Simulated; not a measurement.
# Interface layers in Al/LiF/Pt, part 3 of 7

What does a monolayer at the interface do to tunnelling in Al/LiF/Pt? The lower electrode is Al fcc(111), the upper one Pt fcc(111); the barrier is LiF rock salt(111) (Li and Li faces). In the first transport cell, after relaxation, the nearest pair of electrode and barrier is Al–Li at 2.71 Å, along the normal, at the lower face and Pt–Li at 2.42 Å, along the normal, at the upper one. Added layers are forced onto the same net, whatever their own spacing. All share a net of side 2.857 Å, which strains the lower electrode by +0.0 %, the upper one by +1.8 % and the barrier by -0.7 %, against typed lattice constants near PBE's. The first steps treat the bulk electrodes alone.

PBE DFT, plane waves, PAW files (the session's first sound run).

So far. Step 4 (Relaxation, 17 atoms, spin none): The largest force component on a free atom ends at 0.038 eV/Å. At one or more of this run's solves the program warned of density in the dipole ramp over its bound, where dipole, forces and levels can be off.

## (5) The open system: T(E), inserted clean, atomic planes in the barrier 9

This step: PBE DFT, plane waves, PAW files; ballistic transmission by layer matching between semi-infinite leads.

System of this step: Al/LiF/Pt. The cell holds 25 atoms: 8 Al, 5 Li, 4 F and 8 Pt. Its edges and angles: a = 2.857 Å, b = 2.857 Å, c = 60.623 Å, α = 90.0°, β = 90.0°, γ = 120.0°. Regions: left electrode, 8 atoms (8 Al); barrier, 9 atoms (5 Li and 4 F); right electrode, 8 atoms (8 Pt). Vacuum lies along c.

The relaxed core is set between ideal electrode layers (this cell holds 9 atomic planes between the electrodes; where that differs from the relaxed slab, whole periods were copied in or cut out without a new relaxation), which the solver continues as semi-infinite leads. A wide energy window on a coarse mesh (18×18) shows where the Fermi level lies against the barrier's bands; the projected density of states shows how far the metals' states reach in.

Input file input.yaml:

```yaml
crystal:
  lattice:
    - [2.857, 0.0, 0.0]
    - [-1.4285, 2.4742345786, 0.0]
    - [0.0, 0.0, 60.6231760268]
  atoms:
    - { symbol: Al, position: [0.66666667, 0.33333333, 0.1154673915] }
    - { symbol: Al, position: [0.0, 0.0, 0.1538598275] }
    - { symbol: Al, position: [0.33333333, 0.66666667, 0.1922522635] }
    - { symbol: Al, position: [0.66666667, 0.33333333, 0.2306446995] }
    - { symbol: Al, position: [0.0, 0.0, 0.2690371355] }
    - { symbol: Al, position: [0.33333333, 0.66666667, 0.3074295715] }
    - { symbol: Al, position: [0.66666667, 0.33333333, 0.3458220074] }
    - { symbol: Al, position: [0.0, 0.0, 0.384595876] }
    - { symbol: Li, position: [0.0, 0.0, 0.4293115667] }
    - { symbol: F, position: [0.33333333, 0.66666667, 0.4480204992] }
    - { symbol: Li, position: [0.66666667, 0.33333333, 0.4681804849] }
    - { symbol: F, position: [0.0, 0.0, 0.4869531659] }
    - { symbol: Li, position: [0.33333333, 0.66666667, 0.5070315457] }
    - { symbol: F, position: [0.66666667, 0.33333333, 0.5258160853] }
    - { symbol: Li, position: [0.0, 0.0, 0.5458532112] }
    - { symbol: F, position: [0.33333333, 0.66666667, 0.5645471547] }
    - { symbol: Li, position: [0.66666667, 0.33333333, 0.5842153256] }
    - { symbol: Pt, position: [0.66666667, 0.33333333, 0.624112051] }
    - { symbol: Pt, position: [0.0, 0.0, 0.6619205496] }
    - { symbol: Pt, position: [0.33333333, 0.66666667, 0.6990225594] }
    - { symbol: Pt, position: [0.66666667, 0.33333333, 0.7361245692] }
    - { symbol: Pt, position: [0.0, 0.0, 0.773226579] }
    - { symbol: Pt, position: [0.33333333, 0.66666667, 0.8103285889] }
    - { symbol: Pt, position: [0.66666667, 0.33333333, 0.8474305987] }
    - { symbol: Pt, position: [0.0, 0.0, 0.8845326085] }
kpoints:
  mp_grid: { grid: [12, 12, 1] }
scf:
  occupations: { method: fermi_dirac, width: 0.1 }
  max_iter: 150
hamiltonian:
  xc: pbe
output:
  transmission:
    kmesh: [18, 18]
    e_range: [-4, 2]
    de: 0.1
    leads: [[3, 4], [21, 22]]
  dos: { projected: true, e_range: [-6, 5], de: 0.05 }
  write_potential: true
  write_density: true
  volumetric_format: npy
```

Launch:

```console
> dft run input.yaml --threads 4 --pin off --max-ram 12288MiB --backend cpu --events-out ev --progress --plain --runs-dir out
```

Numbers of over 12 decimals in the logs are rounded to 6 here.

The program printed:

```text
[...]
Crystal: 25 atoms, lattice volume = 428.538 Å³
Basis set: ecut = 420 eV, 8399 PW (Γ)
Bands: 131, of which v1, the nominal top of the filled ones, is band 106 counted from 1 (105 counted from 0)
Symmetry: 6 space group operations
[...]
k-points: 19 of 144 (time reversal used)
[...]
SCF iter   1: F=—  HF=-108752.882646 eV  |F-HF|=—  |Δ(HF+E_count)|=         —  Δρ=1.82e-2  dr2=8.94e1  ethr=1.77e-3  ⟨swp⟩=7.1  Hψ=10332  notcnv=0  defer=83
[...]
SCF iter  11: F=-108752.508057 eV  HF=-108752.508057 eV  |F-HF|=2.81e-9  |Δ(HF+E_count)|=   3.29e-9  Δρ=8.11e-7  dr2=7.00e-9  ethr=4.74e-11  ⟨swp⟩=14.5  Hψ=8846  notcnv=0
SCF 1 converged in 11 iterations: F = -108752.508057 eV  dr2 = 7.00e-9
[...]
transmission: 192 of 1887 steps passed
transmission: 380 of 1887 steps passed
[...]
transmission: 1887 of 1887 steps passed
WARN: The output density's exchange-correlation potential varies sharply where the density is thin. Do not read a vacuum level from v_tot or v_xc, or from such a field of the output density. On a cell that repeats whose density bears no net charge and no dipole along the vacuum's axis use v_es (v_loc + v_h of the components); under efield.dipole_correction with no amplitude use v_es + v_field, which holds any externa [...]
SCF converged after 11 iterations
Free energy (F): -108752.508057 eV
[...]
Internal energy: -108751.965567 eV  (E = F + TS)
E sigma→0 (E₀):  -108752.236812 eV
Entropy (-TS):   -0.542491 eV (-21.700 meV/atom)
Fermi energy:    9.230995 eV
[...]
--- Band table (eV; the first three rows and the last of 19) ---
  k-point 0: bands = [... 102 lower, 8.2016, 8.2291, 8.2291, 8.6591, 8.6707, 8.6707, 9.0649, 9.0649, ... 21 higher]
  k-point 1: bands = [... 102 lower, 8.0558, 8.2519, 8.3438, 8.3522, 8.6859, 8.7262, 9.0813, 9.2978, ... 21 higher]
  k-point 2: bands = [... 102 lower, 8.0717, 8.3081, 8.6388, 8.7190, 8.7968, 9.1206, 9.3492, 9.4412, ... 21 higher]
  k-point 18: bands = [... 102 lower, 8.7265, 8.8141, 8.8417, 8.8952, 9.0255, 9.0531, 9.0602, 9.5762, ... 21 higher]
--- Transmission ---
  basis      : 61 plane waves across, 51 finite elements along
  points     : 37, standing for a mesh of 18 x 18
  energies   : 61 from -4.000000 to 2.000000 eV about the Fermi level, 0.100000 eV apart; the leads are filled to 0.000000 eV, and channels, transmission and decay are at 0.000000 eV
  crystal 0  : Al1, at the sites [3, 4], period 2.3275 Å, over 16.29 Å; its Hamiltonian steps by up to 14.7 meV
    offset         : up to 0.0000 Å between an atom of the period and one for which it stands
    channels       : 1.373457e0 a spin
    conductance    : none, the energies end too early or step too widely for 300 K: set another output.transmission.e_range or a lower de, or, where they end at an eighth of basis.ecutwfc, a higher one
    slowest decay  : 0.1024 /Å at (0.3333, 0.3333)
  crystal 1  : Pt1, at the sites [21, 22], period 2.2492 Å, over 15.74 Å; its Hamiltonian steps by up to 8.5 meV
[...]
channels       : 1.953704e0 a spin
[...]
slowest decay  : 0.1805 /Å at (0.3333, 0.3333)
  junction   : crystal 0 to crystal 1, 14.45 to 45.05 Å
    transmission   : 1.013550e-6 a spin
[...]
```

Elapsed: 1.9 min, on 4 threads of Arm Neoverse V1, shared host; peak memory 2.1 GiB.

The column dr2 measures how far the density is from self-consistency, as an energy; F and HF (Harris–Foulkes) agree once it is small.

Numbers from this step:

```yaml
free_energy: -108752.5081 eV
fermi_energy: 9.231 eV
level_to_which_the_leads_are_filled: 0 eV from the Fermi level
transmission_at_the_fermi_level_a_spin_zone_mean: 1.01e-6
channels_of_the_lower_lead: 1.373
channels_of_the_upper_lead: 1.954
potential_step_in_the_lower_lead: 14.7 meV
potential_step_in_the_upper_lead: 8.5 meV
```

One spin. Transmission, zone mean against energy, zero at the Fermi level:

```csv
energy (eV),"transmission, zone mean"
-4.00,4.2e-8
-3.80,7.8e-8
-3.60,1.2e-7
-3.40,1.2e-7
-3.20,1.9e-7
-3.00,1.9e-7
-2.80,2.9e-7
-2.60,2.4e-7
-2.30,2.9e-7
-2.10,2.6e-7
-1.90,2.9e-7
-1.70,2.8e-7
-1.50,3.0e-7
-1.30,3.2e-7
-1.10,4.0e-7
-0.90,3.7e-7
-0.70,3.9e-7
-0.50,5.2e-7
-0.30,6.4e-7
-0.10,8.8e-7
0.00,1.0e-6
0.10,1.1e-6
0.30,1.9e-6
0.60,4.4e-6
0.80,7.6e-6
1.00,1.3e-5
1.20,1.7e-5
1.40,3.3e-5
1.60,6.8e-5
1.80,1.4e-4
2.00,2.3e-4
```

One spin. Open channels, zone mean against energy, zero at the Fermi level:

```csv
energy (eV),lower lead,upper lead
-4.00,1.08,1.45
-3.80,1.06,1.67
-3.70,1.08,1.69
-3.50,1.10,1.81
-3.40,1.11,2.07
-3.20,1.17,1.97
-3.00,1.15,1.66
-2.90,1.23,1.62
-2.70,1.20,1.73
-2.50,1.18,1.49
-2.40,1.14,1.49
-2.20,1.12,1.64
-2.10,1.18,1.70
-1.90,1.03,1.83
-1.70,1.01,1.90
-1.60,1.12,1.71
-1.40,1.17,1.61
-1.20,1.17,1.69
-1.10,1.21,1.63
-0.90,1.23,1.57
-0.80,1.21,1.56
-0.60,1.28,1.69
-0.40,1.24,1.85
-0.30,1.28,1.94
-0.10,1.32,2.19
0.00,1.37,1.95
0.10,1.37,1.53
0.20,1.34,1.18
0.40,1.41,0.796
0.50,1.48,0.620
0.70,1.48,0.694
0.90,1.48,0.731
1.00,1.60,0.731
1.20,1.58,0.75
1.40,1.54,0.769
1.50,1.54,0.806
1.70,1.69,0.824
1.80,1.69,0.824
2.00,1.67,0.852
```

Transmission over k1 and k2. At 0.0000 eV from the Fermi level; zeros and values more than six decades under the largest are shown at that floor.

log10 of the mean of each cell. Values, 12 rows by 16 columns:
```
 -5.9  -6.4  -6.7  -7.1  -7.6  -7.9  -7.4  -6.8  -6.2  -6.0  -7.2  -8.6  -9.9 -10.0  -8.6  -7.3
 -7.4  -6.9  -6.4  -6.5  -6.7  -7.3  -7.0  -6.5  -6.4  -6.7  -7.5  -8.6 -10.2 -10.8 -10.3  -8.8
 -8.6  -7.6  -6.8  -6.4  -6.3  -6.3  -6.3  -6.2  -6.2  -6.4  -7.1  -8.1  -8.9  -9.5 -10.2  -9.8
 -8.4  -8.1  -7.4  -6.8  -6.1  -5.8  -5.6  -5.6  -5.7  -6.1  -6.9  -7.5  -8.0  -8.5  -8.5  -8.5
 -6.2  -7.1  -6.7  -6.6  -6.2  -5.6  -5.2  -5.0  -5.0  -5.4  -5.9  -6.4  -6.6  -6.8  -7.0  -6.2
 -6.2  -6.3  -6.4  -6.4  -6.1  -5.7  -5.2  -4.9  -5.0  -5.0  -5.3  -5.8  -6.2  -6.4  -6.4  -6.0
 -5.9  -6.0  -6.9  -6.6  -6.5  -6.2  -5.7  -5.2  -4.9  -4.9  -5.2  -5.6  -6.2  -6.5  -6.6  -7.1
 -7.4  -7.5  -7.5  -7.6  -7.3  -7.1  -6.4  -5.8  -5.4  -5.3  -5.4  -5.7  -6.2  -6.9  -7.2  -7.8
 -8.7  -9.9 -10.1  -9.1  -8.7  -7.9  -7.0  -6.4  -6.1  -6.1  -6.2  -6.1  -6.2  -6.5  -7.0  -8.0
 -8.5 -10.0 -10.7 -10.4  -9.3  -8.5  -7.4  -6.5  -6.4  -6.4  -6.8  -6.8  -6.4  -6.4  -6.6  -7.4
 -6.2  -7.6  -8.9 -10.2 -10.0  -8.5  -7.1  -6.2  -6.3  -6.7  -7.2  -7.7  -7.3  -6.8  -6.4  -6.5
 -6.2  -6.0  -7.3  -8.6  -8.8  -8.5  -7.1  -5.8  -6.5  -6.0  -7.3  -8.5  -8.6  -8.2  -7.1  -5.9
```
Columns: k1 (b1) from -0.5 to 0.444; rows upwards: k2 (b2) from -0.5 to 0.444.

Open channels of the lower lead over k1 and k2. At 0.0000 eV from the Fermi level.

Values, 12 rows by 16 columns, each cell a mean:
```
1.93 1.48 2.00 1.56 1.00 1.00 1.52 1.96 1.41 2.00 2.00 2.15 1.59 1.44 2.19 2.04
1.41 2.00 1.78 1.19 1.00 1.00 1.00 1.30 1.41 2.00 1.78 1.78 1.59 0.56 1.37 1.96
1.89 1.00 1.00 1.00 1.00 1.00 1.00 1.00 1.00 1.00 1.00 1.30 1.48 1.33 1.59 1.37
1.30 1.00 1.00 1.00 1.00 1.00 1.00 1.00 1.00 1.00 1.00 1.00 1.19 1.33 2.11 2.04
2.00 1.85 1.22 1.00 1.00 1.00 1.00 1.00 1.00 1.00 1.00 1.00 1.00 1.67 2.00 2.00
1.93 1.48 1.67 1.00 1.00 1.00 1.00 1.00 1.00 1.00 1.00 1.00 1.00 1.22 1.85 1.41
2.00 2.00 2.00 1.56 1.00 1.00 1.00 1.00 1.00 1.00 1.00 1.00 1.00 1.00 1.52 1.96
1.41 2.00 1.78 1.19 1.00 1.00 1.00 1.00 1.00 1.00 1.00 1.00 1.00 1.00 1.00 1.30
1.96 1.81 2.11 1.67 1.48 1.11 1.00 1.00 1.00 1.00 1.00 1.00 1.00 1.00 1.00 1.00
1.37 1.52 0.78 0.63 1.56 1.33 1.52 1.67 1.00 1.00 1.00 1.00 1.00 1.00 1.52 1.67
2.00 2.15 2.22 1.19 1.93 2.22 2.00 2.00 1.70 1.85 1.22 1.00 1.00 1.67 2.00 1.70
2.00 2.00 1.78 1.48 1.85 1.56 1.85 2.00 1.70 2.00 1.67 1.30 1.67 1.44 1.85 1.70
```
Columns: k1 (b1) from -0.5 to 0.444; rows upwards: k2 (b2) from -0.5 to 0.444.

Open channels of the upper lead over k1 and k2. At 0.0000 eV from the Fermi level.

Ten even steps from '0' (0.00) to '9' (3.00):
```
693399933966339336
639999999936363363
639666366693633033
699666336669969339
699666636666996363
699336666663399633
639633666663369366
639666666666666936
699666666966666699
663966666666666693
666396336666633693
633699336666663399
636369966663666699
693396996663366699
633033639666366693
636336363999999993
663393366933999339
666666666666666666
```
Columns: k1 (b1) from -0.5 to 0.444; rows upwards: k2 (b2) from -0.5 to 0.444.

Projected DOS an atom over height of the atomic layer and energy from the Fermi level. Layers: Al Al Al Al Al Al Al Al Li F Li F Li F Li F Li Pt Pt Pt Pt Pt Pt Pt Pt; projections on atoms miss part of the total, and the computed bands can run out at the top of the range; a column is the mean of 2 neighbouring layers, the last of those left over.

Ten even steps from '0' (0.00 states/eV) to '9' (2.68 states/eV), each cell a mean:
```
1111000010000
1111000010000
1111000000000
1111000000000
1111000000000
1111000000001
1111000001010
1111000000001
1111000000001
1111000014444
1111000027677
1111000034447
1111000035446
1111000035557
1111000034446
1111000045559
1111000058776
1001000025664
1111000025554
1111000014443
1111000025453
1111000015552
```
Columns: height of the atomic layer (Å) from 8.16 to 53.6 (not evenly spaced); rows upwards: energy from the Fermi level (eV) from -6 to 5.

At the Fermi level the transmission is 1.0e-6, as a zone mean for one spin on this coarse mesh. At the Fermi level the layers of this cell's barrier hold from 7.4e-5 to 0.094 states an eV and atom. In the worse lead the potential repeats within 15 meV, which the program lets pass.

## (6) Conductance on a fine mesh, inserted clean, atomic planes in the barrier 9

The conductance needs T(E) within ten thermal energies of the Fermi level, on steps under 1.5 kT, and a finer mesh (30×30), since the current can rest on few wavevectors.

input.yaml: that of step 5 with these lines changed.

```diff
@@ -40,9 +40,5 @@
   transmission:
-    kmesh: [18, 18]
-    e_range: [-4, 2]
-    de: 0.1
+    kmesh: [30, 30]
+    e_range: [-0.26, 0.27]
+    de: 0.0375
     leads: [[3, 4], [21, 22]]
-  dos: { projected: true, e_range: [-6, 5], de: 0.05 }
-  write_potential: true
-  write_density: true
-  volumetric_format: npy
```

The program printed:

```text
[...]
Crystal: 25 atoms, lattice volume = 428.538 Å³
Basis set: ecut = 420 eV, 8399 PW (Γ)
Bands: 131, of which v1, the nominal top of the filled ones, is band 106 counted from 1 (105 counted from 0)
Symmetry: 6 space group operations
[...]
k-points: 19 of 144 (time reversal used)
[...]
SCF iter   1: F=—  HF=-108752.882646 eV  |F-HF|=—  |Δ(HF+E_count)|=         —  Δρ=1.82e-2  dr2=8.94e1  ethr=1.77e-3  ⟨swp⟩=7.1  Hψ=10332  notcnv=0  defer=83
[...]
SCF iter  11: F=-108752.508057 eV  HF=-108752.508057 eV  |F-HF|=2.81e-9  |Δ(HF+E_count)|=   3.29e-9  Δρ=8.11e-7  dr2=7.00e-9  ethr=4.74e-11  ⟨swp⟩=14.5  Hψ=8846  notcnv=0
SCF 1 converged in 11 iterations: F = -108752.508057 eV  dr2 = 7.00e-9
[...]
transmission: 466 of 4641 steps passed
transmission: 929 of 4641 steps passed
[...]
transmission: 4641 of 4641 steps passed
SCF converged after 11 iterations
Free energy (F): -108752.508057 eV
[...]
Internal energy: -108751.965567 eV  (E = F + TS)
E sigma→0 (E₀):  -108752.236812 eV
Entropy (-TS):   -0.542491 eV (-21.700 meV/atom)
Fermi energy:    9.230995 eV
[...]
--- Band table (eV; the first three rows and the last of 19) ---
  k-point 0: bands = [... 102 lower, 8.2016, 8.2291, 8.2291, 8.6591, 8.6707, 8.6707, 9.0649, 9.0649, ... 21 higher]
  k-point 1: bands = [... 102 lower, 8.0558, 8.2519, 8.3438, 8.3522, 8.6859, 8.7262, 9.0813, 9.2978, ... 21 higher]
  k-point 2: bands = [... 102 lower, 8.0717, 8.3081, 8.6388, 8.7190, 8.7968, 9.1206, 9.3492, 9.4412, ... 21 higher]
  k-point 18: bands = [... 102 lower, 8.7265, 8.8141, 8.8417, 8.8952, 9.0255, 9.0531, 9.0602, 9.5762, ... 21 higher]
--- Transmission ---
  basis      : 61 plane waves across, 51 finite elements along
  points     : 91, standing for a mesh of 30 x 30
  filling    : by the input's occupations and mesh, since the crystals that have channels conduct as metals do. If one of these is a semiconductor, that mesh has misplaced its level
[...]
filled         : 51.0 meV under the level at which it is neutral
    channels       : 1.341111e0 a spin
    conductance    : 1.4506e15 S/m² at 300 K; may be off by some 0.0 % by where its bands' edges are placed, 3.3 % from the k-mesh, 1.3 % from the distance to neutral
    slowest decay  : 0.0501 /Å at (0.3333, 0.3000)
[...]
filled         : 30.3 meV over the level at which it is neutral
    channels       : 1.936667e0 a spin
[...]
slowest decay  : 0.0661 /Å at (0.3333, 0.3000)
  junction   : crystal 0 to crystal 1, 14.45 to 45.05 Å
    transmission   : 9.729909e-7 a spin
    conductance    : 1.0810e9 S/m² at 300 K (1.0248e9 on every other point, 1.0889e9 on every other energy)
    error estimate : 0.7 % from the energy spacing and 0.9 % from band edges of the leads and from resonances (wavevectors taken as independent; lower de), 8.1 % from the k-mesh, 7.6 % from the steps of its leads' Hamiltonians or their offsets (lay more layers), 12.1 % from the distance to neutral
    resistance     : 9.2511e2 Ω µm² beyond half of each lead's own
```

The job ended after 2.2 min (4 threads; peak memory 1.8 GiB; 8.1 min of CPU time).

This step gave:

```
transmission at the Fermi level (a spin, zone mean) : 9.73e-7
channels of the lower lead                          : 1.341
channels of the upper lead                          : 1.937
ballistic conductance of the lower lead             : 1.45e15 S/m²
ballistic conductance of the upper lead             : 2.09e15 S/m²
junction conductance                                : 1.08e9 S/m²
error estimates by source, in the log's order       : 0.7, 0.9, 8.1, 7.6, 12.1 %
resistance-area product beyond the leads            : 925.1 Ω um²
```

One spin. The transmission, zone mean by energy, zero at the Fermi level:

```csv
energy (eV),"transmission, zone mean"
-0.260,6.4e-7
-0.223,6.8e-7
-0.185,7.1e-7
-0.147,7.6e-7
-0.110,8.3e-7
-0.072,8.8e-7
-0.035,9.3e-7
0.003,9.7e-7
0.040,1.1e-6
0.077,1.1e-6
0.115,1.2e-6
0.152,1.4e-6
0.190,1.5e-6
0.228,1.7e-6
0.265,1.8e-6
```

One spin. The open channels, zone mean by energy, zero at the Fermi level:

```csv
energy (eV),lower lead,upper lead
-0.260,1.26,2.12
-0.223,1.29,2.16
-0.185,1.29,2.19
-0.147,1.26,2.19
-0.110,1.25,2.11
-0.072,1.25,2.05
-0.035,1.31,1.96
0.003,1.34,1.94
0.040,1.34,1.84
0.077,1.34,1.64
0.115,1.37,1.54
0.152,1.39,1.35
0.190,1.37,1.25
0.228,1.41,1.20
0.265,1.42,1.13
```

Transmission over k1 and k2. At 0.0025 eV from the Fermi level; zeros and values more than six decades under the largest are shown at that floor.

log10 of the mean of each cell; the least values stand at a floor. Values, 12 rows by 16 columns:
```
 -6.4  -6.3  -6.9  -7.5  -8.1  -8.1  -7.4  -6.4  -6.3  -6.9  -7.4  -8.7  -9.6  -9.0  -7.8  -7.4
 -7.4  -6.6  -6.4  -6.5  -6.9  -7.4  -6.8  -6.4  -6.4  -6.8  -7.5  -8.7 -10.4 -10.8 -10.0  -8.1
 -8.7  -7.5  -6.6  -6.3  -6.3  -6.4  -6.5  -6.2  -6.3  -6.6  -7.3  -8.6  -9.2 -10.3 -10.6  -9.5
 -8.6  -8.1  -7.3  -6.6  -6.1  -5.8  -5.7  -5.7  -5.9  -6.3  -7.0  -7.8  -8.4  -8.6  -8.5  -8.4
 -7.2  -7.1  -6.8  -6.6  -6.1  -5.5  -5.2  -5.0  -5.2  -5.6  -6.2  -6.6  -6.8  -7.1  -7.2  -7.2
 -6.4  -6.5  -6.4  -6.3  -6.1  -5.6  -5.1  -4.8  -4.9  -5.0  -5.5  -6.0  -6.3  -6.4  -6.4  -6.3
 -6.5  -6.4  -6.6  -6.5  -6.4  -6.0  -5.5  -5.0  -4.9  -4.9  -5.3  -5.8  -6.3  -6.5  -6.5  -6.5
 -7.3  -7.4  -7.5  -7.5  -7.1  -6.9  -6.2  -5.6  -5.3  -5.3  -5.4  -5.8  -6.4  -7.0  -7.2  -8.0
 -9.0  -9.9  -9.6  -9.2  -8.7  -7.6  -6.8  -6.3  -6.0  -6.0  -6.0  -6.0  -6.3  -6.7  -7.3  -8.7
 -8.8 -10.0 -10.8 -10.4  -9.3  -8.3  -7.1  -6.4  -6.3  -6.5  -6.9  -6.7  -6.4  -6.4  -6.7  -8.0
 -7.2  -8.1  -9.8 -10.8 -10.2  -7.9  -7.2  -6.5  -6.4  -6.7  -7.2  -7.6  -7.0  -6.6  -6.4  -6.6
 -6.5  -7.1  -7.6  -9.0  -9.1  -7.9  -7.1  -6.3  -6.4  -6.9  -7.6  -8.7  -8.7  -7.8  -6.9  -6.2
```
Columns: k1 (b1) from -0.5 to 0.467; rows upwards: k2 (b2) from -0.5 to 0.467.

G = 1.1e9 S/m² (1/G = 925 Ω µm²). The largest error estimate is 12 %, from the leads' distance from neutrality. In the worse lead the potential repeats within 15 meV, which the program lets pass, though it still puts 7.6 % of error on the junction's conductance through them. By hand, Landauer's formula with T at one energy: G = (e²/h) ΣT / A = 3.874e-5 S × 1.9e-6 / 7.069 Å² = 1.1e9 S/m², with T summed over both spins. The printed value averages T over the Fermi window and is 1.0 times this.

(Continued in part 4 of 7.)

[Logs are printed without paths, hosts, clocks, repeated set-up lines and the standing remarks that a program may print on its own settings, such as how far it seeks lower states.]

[Hosts, paths, dates, database ids (printed as entryN), source tags and the programs' standing remarks are cut or masked in the printed files.]
